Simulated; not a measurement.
# Lu/ZrS2/Pb: conductance against the thickness of the layer, part 2 of 5

How fast does the current through Lu/ZrS2/Pb fall with each added layer? The lower electrode is Lu hcp(0001), the upper one Pb fcc(111); the barrier is ZrS2 1T layers (two layers in the relaxed core). In the first transport cell, after relaxation, the nearest pair of electrode and barrier is Lu–S at 2.78 Å, at a slant, at the lower face and Pb–S at 3.60 Å, at a slant, too long for a bond, at the upper one. A gap without bonds adds to the barrier. All share a net of side 3.67 Å, which strains the lower electrode by +4.3 %, the upper one by +3.2 % and the barrier by +0.0 %, against typed lattice constants near PBE's. The first steps treat the bulk electrodes alone.

PBE+D3(BJ) DFT, plane waves, PAW files (the session's first sound run).

So far: Starting point; Layer spacing of the electrode, 2 atoms, electrode Lu hcp(0001); The strained electrode, 3 atoms, electrode Pb fcc(111).

## Step 4: Relaxing the interfaces

System of this step: Lu/ZrS2/Pb. The cell holds 14 atoms: 4 Lu, 4 S, 2 Zr and 4 Pb. Its edges and angles: a = 3.670 Å, b = 3.670 Å, c = 47.008 Å, α = 90.0°, β = 90.0°, γ = 120.0°. Vacuum lies along c.

The starting distances are typed guesses, too rough for a quantity that is exponential in distance. A short slab in vacuum serves: only the barrier and the layers next to it are taken over, and later cells can add or drop layers in the barrier's middle. The dipole correction removes the field that unlike faces would set up across the vacuum. Dispersion is added because the sheets are held by van der Waals forces.

Contents of input.yaml:

```yaml
crystal:
  lattice:
    - [3.67, 0.0, 0.0]
    - [-1.835, 3.1783132319, 0.0]
    - [0.0, 0.0, 47.0082758859]
  atoms:
    - { symbol: Lu, position: [0.0, 0.0, 0.1701827997] }
    - { symbol: Lu, position: [0.33333333, 0.66666667, 0.2266285243] }
    - { symbol: Lu, position: [0.0, 0.0, 0.2830742489] }
    - { symbol: Lu, position: [0.33333333, 0.66666667, 0.3395199734] }
    - { symbol: S, position: [0.66666667, 0.33333333, 0.4012112383] }
    - { symbol: Zr, position: [0.33333333, 0.66666667, 0.4320568708] }
    - { symbol: S, position: [0.0, 0.0, 0.4629025032] }
    - { symbol: S, position: [0.66666667, 0.33333333, 0.5252319536] }
    - { symbol: Zr, position: [0.33333333, 0.66666667, 0.5560775861] }
    - { symbol: S, position: [0.0, 0.0, 0.5869232185] }
    - { symbol: Pb, position: [0.33333333, 0.66666667, 0.6486144834] }
    - { symbol: Pb, position: [0.66666667, 0.33333333, 0.709015389] }
    - { symbol: Pb, position: [0.0, 0.0, 0.7694162947] }
    - { symbol: Pb, position: [0.33333333, 0.66666667, 0.8298172003] }
kpoints:
  mp_grid: { grid: [8, 8, 1] }
scf:
  occupations: { method: fermi_dirac, width: 0.1 }
  max_iter: 150
hamiltonian:
  xc: pbe
  dispersion: d3bj
efield:
  axis: 3
  dipole_correction: true
relax:
  f_tol: 0.04
  max_steps: 60
output:
  forces: true
```

Command:

```bash
$ dft run input.yaml --threads 4 --pin off --max-ram 10240MiB --backend cpu --events-out ev --progress --plain --runs-dir out
```

Numbers of over 12 decimals in the logs are rounded to 6 here.

The log of the run:

```text
[...]
Crystal: 14 atoms, lattice volume = 548.324 Å³
Basis set: ecut = 420 eV, 10669 PW (Γ), exchange–correlation on 50×50×640 points (8 copies of the dense FFT grid, shifted against one another)
Bands: 123, of which v1, the nominal top of the filled ones, is band 102 counted from 1 (101 counted from 0)
Symmetry: 6 space group operations
[...]
k-points: 10 of 64 (time reversal used)
[...]
SCF iter   1: F=—  HF=-118544.322412 eV  |F-HF|=—  |Δ(HF+E_count)|=         —  Δρ=6.24e-3  dr2=2.86e1  ethr=1.77e-3  p=-0.002 e·Å  D=-5.42e-4 V/Å  ΔV_dip=0.03 eV  dr2_dipole=2.41e1  V_vac-E_F(+/−)=3.58/3.56 eV  ⟨swp⟩=8.7  Hψ=5585  notcnv=0
efield: sawtooth ramp at fractional position 0.9500 (placed from the atoms, in the widest stretch of the axis that holds none; the zero of the levels goes with the place), width 0.1000; the density the first Hamiltonian is built on has a dipole p = -0.002 e·Å; the dipole correction subtracts the counter field D = -5.42e-4 V/Å, which shifts the + side's vacuum level by +0.03 eV against the − side's; the planar-averaged density in the ramp window peaks in size at 5.6e-5 e/Å³
[...]
SCF iter   2: F=—  HF=-118544.176687 eV  |F-HF|=—  |Δ(HF+E_count)|=   1.46e-1  Δρ=1.87e-3  dr2=1.00e-1  ethr=1.77e-3  p=-0.035 e·Å  D=-1.17e-2 V/Å  ΔV_dip=0.55 eV  dr2_dipole=4.09e-4  V_vac-E_F(+/−)=3.86/3.31 eV  ⟨swp⟩=3.3  Hψ=1725  notcnv=0  defer=2
[...]
SCF iter   8: F=-118544.171987 eV  HF=-118544.172006 eV  |F-HF|=1.85e-5  |Δ(HF+E_count)|=   1.24e-6  Δρ=2.54e-5  dr2=1.29e-5  ethr=1.96e-8  p=-0.035 e·Å  D=-1.17e-2 V/Å  ΔV_dip=0.55 eV  dr2_dipole=4.57e-6  V_vac-E_F(+/−)=3.89/3.34 eV  ⟨swp⟩=6.1  Hψ=6098  notcnv=0
WARN: efield: at this solve's end the planar-averaged density reaches 7.32e-5 e/Å³ inside the ramp window [0.9287, 0.0713] (bound 1e-5 e/Å³); the window's nearer edge stands 4.65 Å from this solve's nearest atom along the axis. Its work functions, free energy, forces, stress, dipole, levels and responses can be off, and this figure does not tell by how much. A short vacuum, a low `basis.ecutwfc` or `basis.ecutrho_ratio` and negative occupations (`scf.occupations.method`) can put density there. See the manual's quickstart, § The vacuum guard
WARN: dispersion: an atom stands within reach of a switch of its C6 between two reference coordination numbers of its element: through that C6 alone, e_disp changes by 0.025 eV or more while the distances to its neighbours run over a stretch of 0.05 Å that contains this geometry (sites counted from 0 in the run's list of atoms or, in a supercell that it derives, in that cell's: here a list of 14) — site 10 (Pb): coordination number 3.413 (about 2.93 to 3.89 with every neighbour 0.05 Å farther or nearer), switch near 3.409 between the references 3.910 (weight 0.51) and 2.908 (weight 0.49), e_disp changing by some 0.04 eV. [rest of the remark cut]
SCF 1 converged in 8 iterations: F = -118544.171987 eV  dr2 = 1.29e-5
[...]
relax step   1: F+E_penalty+E_count = -118544.17198702 eV  Δ(F+E_penalty+E_count) = +0.000e0 eV  max|allowed force component| = 1.625e0 eV/Å  Δτ_max = 0.0000 Å  (8 SCF iters, dr2 threshold 4.00e-5 eV, accepted)
[...]
SCF iter   1: F=—  HF=-118544.601953 eV  |F-HF|=—  |Δ(HF+E_count)|=         —  Δρ=4.39e-3  dr2=1.04e0  ethr=5.12e-4  p=-0.035 e·Å  D=-1.17e-2 V/Å  ΔV_dip=0.55 eV  dr2_dipole=3.29e-2  V_vac-E_F(+/−)=3.88/3.33 eV  ⟨swp⟩=1.8  Hψ=4802  notcnv=0  defer=1
efield: sawtooth ramp at fractional position 0.9500 (handed on by an earlier solve), width 0.1000; the density the first Hamiltonian is built on has a dipole p = -0.035 e·Å; the dipole correction subtracts the counter field D = -1.17e-2 V/Å, which shifts the + side's vacuum level by +0.55 eV against the − side's; the planar-averaged density in the ramp window peaks in size at 6.2e-5 e/Å³
[...]
SCF iter   2: F=—  HF=-118544.540383 eV  |F-HF|=—  |Δ(HF+E_count)|=   6.16e-2  Δρ=2.98e-3  dr2=1.36e-1  ethr=5.12e-4  p=-0.040 e·Å  D=-1.31e-2 V/Å  ΔV_dip=0.62 eV  dr2_dipole=6.54e-3  V_vac-E_F(+/−)=3.91/3.30 eV  ⟨swp⟩=4.3  Hψ=2532  notcnv=0  defer=1
[...]
SCF iter   7: F=-118544.523234 eV  HF=-118544.523244 eV  |F-HF|=9.84e-6  |Δ(HF+E_count)|=   5.23e-6  Δρ=4.76e-5  dr2=1.99e-5  ethr=4.90e-8  p=-0.038 e·Å  D=-1.27e-2 V/Å  ΔV_dip=0.60 eV  dr2_dipole=9.75e-8  V_vac-E_F(+/−)=3.91/3.31 eV  ⟨swp⟩=4.7  Hψ=6467  notcnv=0
[...]
SCF 2 converged in 7 iterations: F = -118544.523234 eV  dr2 = 1.99e-5
[...]
relax step   2: F+E_penalty+E_count = -118544.52323381 eV  Δ(F+E_penalty+E_count) = -3.512e-1 eV  max|allowed force component| = 8.852e-1 eV/Å  Δτ_max = 0.1972 Å  (7 SCF iters, dr2 threshold 1.00e-4 eV, accepted)
[...]
SCF iter   7: F=-118544.835505 eV  HF=-118544.835513 eV  |F-HF|=7.77e-6  |Δ(HF+E_count)|=   1.41e-5  Δρ=4.71e-5  dr2=2.03e-5  ethr=2.40e-8  p=-0.039 e·Å  D=-1.29e-2 V/Å  ΔV_dip=0.61 eV  dr2_dipole=1.92e-6  V_vac-E_F(+/−)=3.91/3.31 eV  ⟨swp⟩=5.1  Hψ=7237  notcnv=0
[...]
SCF 3 converged in 7 iterations: F = -118544.835505 eV  dr2 = 2.03e-5
relax step   3: F+E_penalty+E_count = -118544.83550496 eV  Δ(F+E_penalty+E_count) = -3.123e-1 eV  max|allowed force component| = 6.737e-1 eV/Å  Δτ_max = 0.1948 Å  (7 SCF iters, dr2 threshold 4.90e-5 eV, accepted)
[...]
relax step   4: F+E_penalty+E_count = -118545.05137072 eV  Δ(F+E_penalty+E_count) = -2.159e-1 eV  max|allowed force component| = 2.936e-1 eV/Å  Δτ_max = 0.1947 Å  (7 SCF iters, dr2 threshold 1.00e-4 eV, accepted)
[...]
relax step   5: F+E_penalty+E_count = -118545.14746997 eV  Δ(F+E_penalty+E_count) = -9.610e-2 eV  max|allowed force component| = 1.195e-1 eV/Å  Δτ_max = 0.1940 Å  (9 SCF iters, dr2 threshold 1.64e-5 eV, accepted)
[...]
relax step   6: F+E_penalty+E_count = -118545.19111788 eV  Δ(F+E_penalty+E_count) = -4.365e-2 eV  max|allowed force component| = 6.245e-2 eV/Å  Δτ_max = 0.2000 Å  (10 SCF iters, dr2 threshold 2.36e-6 eV, accepted)
[...]
relax step   7: F+E_penalty+E_count = -118545.21565521 eV  Δ(F+E_penalty+E_count) = -2.454e-2 eV  max|allowed force component| = 3.875e-2 eV/Å  Δτ_max = 0.1934 Å  (12 SCF iters, accepted)
[...]
relax step   8: F+E_penalty+E_count = -118545.21885158 eV  Δ(F+E_penalty+E_count) = -3.196e-3 eV  max|allowed force component| = 8.824e-2 eV/Å  Δτ_max = 0.1243 Å  (12 SCF iters, accepted)
[...]
relax step   9: F+E_penalty+E_count = -118545.22051288 eV  Δ(F+E_penalty+E_count) = -1.661e-3 eV  max|allowed force component| = 3.229e-2 eV/Å  Δτ_max = 0.0256 Å  (7 SCF iters, dr2 threshold 3.00e-6 eV, accepted)
[...]
SCF iter   4: F=-118545.220514 eV  HF=-118545.220514 eV  |F-HF|=9.39e-8  |Δ(HF+E_count)|=   2.26e-8  Δρ=1.63e-6  dr2=7.60e-8  ethr=4.90e-11  p=-0.039 e·Å  D=-1.30e-2 V/Å  ΔV_dip=0.61 eV  dr2_dipole=2.64e-8  V_vac-E_F(+/−)=3.91/3.30 eV  ⟨swp⟩=6.1  Hψ=6365  notcnv=0
[...]
SCF 10 converged in 4 iterations: F = -118545.220514 eV  dr2 = 7.60e-8
relax step  10: F+E_penalty+E_count = -118545.22051424 eV  Δ(F+E_penalty+E_count) = -1.361e-6 eV  max|allowed force component| = 3.230e-2 eV/Å  Δτ_max = 0.0000 Å  (4 SCF iters, accepted)
NSCF: frozen V_eff on 10 k-points
the band table was solved once a step of the walk had ended and its energy, with any forces and stress, was formed, with the checks that follow a solve (5949 applications of the Hamiltonian). They found nothing against the state; the energy, forces and stress were not computed again (output.eigenvalues in the input reference)
SCF converged after 4 iterations
Free energy (F): -118545.220514 eV
[...]
Internal energy: -118544.814232 eV  (E = F + TS)
E sigma→0 (E₀):  -118545.017373 eV
Entropy (-TS):   -0.406282 eV (-29.020 meV/atom)
Fermi energy:    6.355851 eV
Dipole field:    D = -0.012849 V/Å  (p = -0.038935 e·Å, saw-weighted, corrected)
Work function:   Φ+ = 3.9085 eV   Φ− = 3.3044 eV
Levels:          The Fermi level and band energies are counted from a zero that moves with the ramp; work functions are not
Vacuum region:   at the solve's end the planar-averaged density reaches 1.32e-5 e/Å³ inside the ramp window [0.9287, 0.0713] (bound 1e-5 e/Å³)
[...]
--- Forces (eV/Å), atoms counted from 1 ---
  atom   1  Lu    -0.00000000     0.00000000    -0.00171716
  atom   2  Lu     0.00000000    -0.00000000    -0.00258554
  atom   3  Lu     0.00000000     0.00000000    -0.00193468
  atom   4  Lu    -0.00000000     0.00000000     0.00629334
  atom   5  S     -0.00000000     0.00000000    -0.00760826
  atom   6  Zr     0.00000000    -0.00000000     0.00377619
  atom   7  S      0.00000000    -0.00000000     0.00781537
  atom   8  S     -0.00000000     0.00000000    -0.00134364
  atom   9  Zr    -0.00000000     0.00000000    -0.01744096
  atom  10  S      0.00000000    -0.00000000     0.02679514
  atom  11  Pb    -0.00000000     0.00000000    -0.03230886
  atom  12  Pb     0.00000000    -0.00000000     0.02833802
  atom  13  Pb     0.00000000     0.00000000    -0.00770920
  atom  14  Pb     0.00000000    -0.00000000    -0.00045219
  max |Σ_I F_I| component: 8.25e-5 eV/Å
--- Band table (eV; the first three rows and the last of 10) ---
  k-point 0: bands = [... 98 lower, 6.4853, 6.6600, 6.7190, 6.7190, 6.9255, 6.9255, 7.7109, 7.7746, ... 17 higher]
  k-point 1: bands = [... 98 lower, 6.5095, 6.5305, 6.8965, 6.9616, 6.9854, 7.3718, 7.4698, 7.6801, ... 17 higher]
  k-point 2: bands = [... 98 lower, 6.1704, 6.3292, 6.4059, 6.5954, 6.7119, 6.8309, 6.8713, 6.9799, ... 17 higher]
  k-point 9: bands = [... 98 lower, 5.4493, 5.7043, 5.7608, 5.7867, 5.8476, 6.1132, 6.2541, 6.3584, ... 17 higher]
--- Relaxed structure (10 steps of the walk, 10 accepted, 0 SCFs on fresh bases) ---
  F+E_penalty+E_count = -118545.22051424 eV   max|allowed force component| = 3.230e-2 eV/Å
  atoms:
    - { symbol: Lu, position: [3.1233779947124535e-17, -2.3790493414366957e-17, 0.187940] }
    - { symbol: Lu, position: [0.333333, 0.666667, 0.242802] }
    - { symbol: Lu, position: [3.207120394206986e-17, -2.3790493414366957e-17, 0.299064] }
    - { symbol: Lu, position: [0.333333, 0.666667, 0.355502] }
    - { symbol: S, position: [0.666667, 0.333333, 0.393679] }
    - { symbol: Zr, position: [0.333333, 0.666667, 0.428758] }
    - { symbol: S, position: [4.1665879332555336e-17, -2.379049341436698e-17, 0.458652] }
    - { symbol: S, position: [0.666667, 0.333333, 0.517852] }
    - { symbol: Zr, position: [0.333333, 0.666667, 0.548340] }
    - { symbol: S, position: [4.288935274760743e-17, -2.379049341436695e-17, 0.580091] }
    - { symbol: Pb, position: [0.333333, 0.666667, 0.641899] }
    - { symbol: Pb, position: [0.666667, 0.333333, 0.702951] }
    - { symbol: Pb, position: [4.3067273512167664e-17, -2.3790493414366957e-17, 0.762209] }
    - { symbol: Pb, position: [0.333333, 0.666667, 0.820932] }
```

The job ended after 4 min (4 threads of Arm Neoverse V1, shared host; peak memory 1.9 GiB; 16 min of CPU time).

Relaxation path:

| step | energy less that of the first step (eV) | largest force component (eV/Å) |
| --- | --- | --- |
| 1 | 0.0000 | 1.6253 |
| 2 | -0.3512 | 0.8852 |
| 3 | -0.6635 | 0.6737 |
| 4 | -0.8794 | 0.2936 |
| 5 | -0.9755 | 0.1195 |
| 6 | -1.0191 | 0.0625 |
| 7 | -1.0437 | 0.0387 |
| 8 | -1.0469 | 0.0882 |
| 9 | -1.0485 | 0.0323 |
| 10 | -1.0485 | 0.0323 |

Forces are held to the 6 operations that the run works with; a distortion that breaks them can't arise in this run.

The atoms that moved most (Å):

| atom | dx | dy | dz | length |
| --- | --- | --- | --- | --- |
| Lu1 | 0.000 | 0.000 | 0.835 | 0.835 |
| Lu2 | 0.000 | 0.000 | 0.760 | 0.760 |
| Lu3 | 0.000 | 0.000 | 0.752 | 0.752 |
| Lu4 | 0.000 | 0.000 | 0.751 | 0.751 |
| Pb14 | 0.000 | 0.000 | -0.418 | 0.418 |
| Zr9 | 0.000 | 0.000 | -0.364 | 0.364 |
| S5 | 0.000 | 0.000 | -0.354 | 0.354 |
| S8 | 0.000 | 0.000 | -0.347 | 0.347 |

Numbers from this step:

```
free energy  : -118545.2205 eV
Fermi energy : 6.356 eV
```

The largest force component on a free atom ends at 0.032 eV/Å. At one or more of this run's solves the program warned of density in the dipole ramp over its bound, where dipole, forces and levels can be off.

[end of part 2 of 5]

[Logs are printed without paths, hosts, clocks, repeated set-up lines and the standing remarks that a program may print on its own settings, such as how far it seeks lower states.]

[Hosts, paths, dates, database ids (printed as entryN), source tags and the programs' standing remarks are cut or masked in the printed files.]
